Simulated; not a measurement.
**A hypothetical structure for CrFe3As2P2**

The structure is monoclinic, space group Pm (No. 6). The conventional cell has a = 5.300 Å, b = 3.134 Å, c = 5.862 Å, α = 90.00°, β = 90.18°, γ = 90.00°. Nearest to As lie 4 Fe at 2.29 to 2.44 Å and 2 Cr at 2.38 Å. Nearest to As lie 5 Fe at 2.33 to 2.44 Å and 1 Cr at 2.33 Å. Nearest to Fe lie 3 As at 2.29 to 2.33 Å and 3 P at 2.31 to 2.36 Å. Fe has 3 P at 2.21 to 2.29 Å and 3 As at 2.40 to 2.44 Å nearest. Nearest to Fe lie 3 P at 2.25 to 2.26 Å and 3 As at 2.42 to 2.44 Å and 1 Cr at 2.56 Å. Nearest to Cr lie 3 As at 2.33 to 2.38 Å and 3 P at 2.34 to 2.41 Å and 1 Fe at 2.56 Å. Farther neighbours are not listed.

```
method               : DFT, PBEsol, plane-wave PAW, files of the set soft_1, scalar-relativistic, ferromagnetic start, cell and ions relaxed at zero pressure; PAW set soft_1
program              : unnamed code
settings             : cutoff 420 eV, 5×8×5 k-mesh, Fermi-Dirac occupations, smearing width 0.05 eV, collinear spin, PAW set soft 1, starting moments 0 0 3 3 3 3 0 0 μB
cost                 : 1 run, 6.7 min in all on 4 threads of Arm Neoverse V2, shared host (the runs of this entry)
notes                : In doubt: warnings of the run leave room for a lower electronic state, so energies may not be the lowest and differences between runs may mislead. The run is spin-polarised, with a total moment of 2.91 μB a cell (absolute 3.40). The program’s warnings: other magnetic order. The program estimates, without running it, that another magnetic order lies lower than the one relaxed here.
space group, relaxed : Pm
conventional cell    : a = 5.300, b = 3.134, c = 5.862 Å; α = 90.0°, β = 90.2°, γ = 90.0°
volume per atom      : 12.17 Å³ (guess 13.28)
total moment         : 2.91 μB in the cell of 8 atoms
```

CrFe3As2P2 relaxes to Pm with a = 5.300, b = 3.134 and c = 5.862 Å. The guessed volume was 9 % too large.

[Logs are printed without paths, hosts, clocks, repeated set-up lines and the standing remarks that a program may print on its own settings, such as how far it seeks lower states.]

[Hosts, paths, dates, database ids (printed as entryN), source tags and the programs' standing remarks are cut or masked in the printed files.]
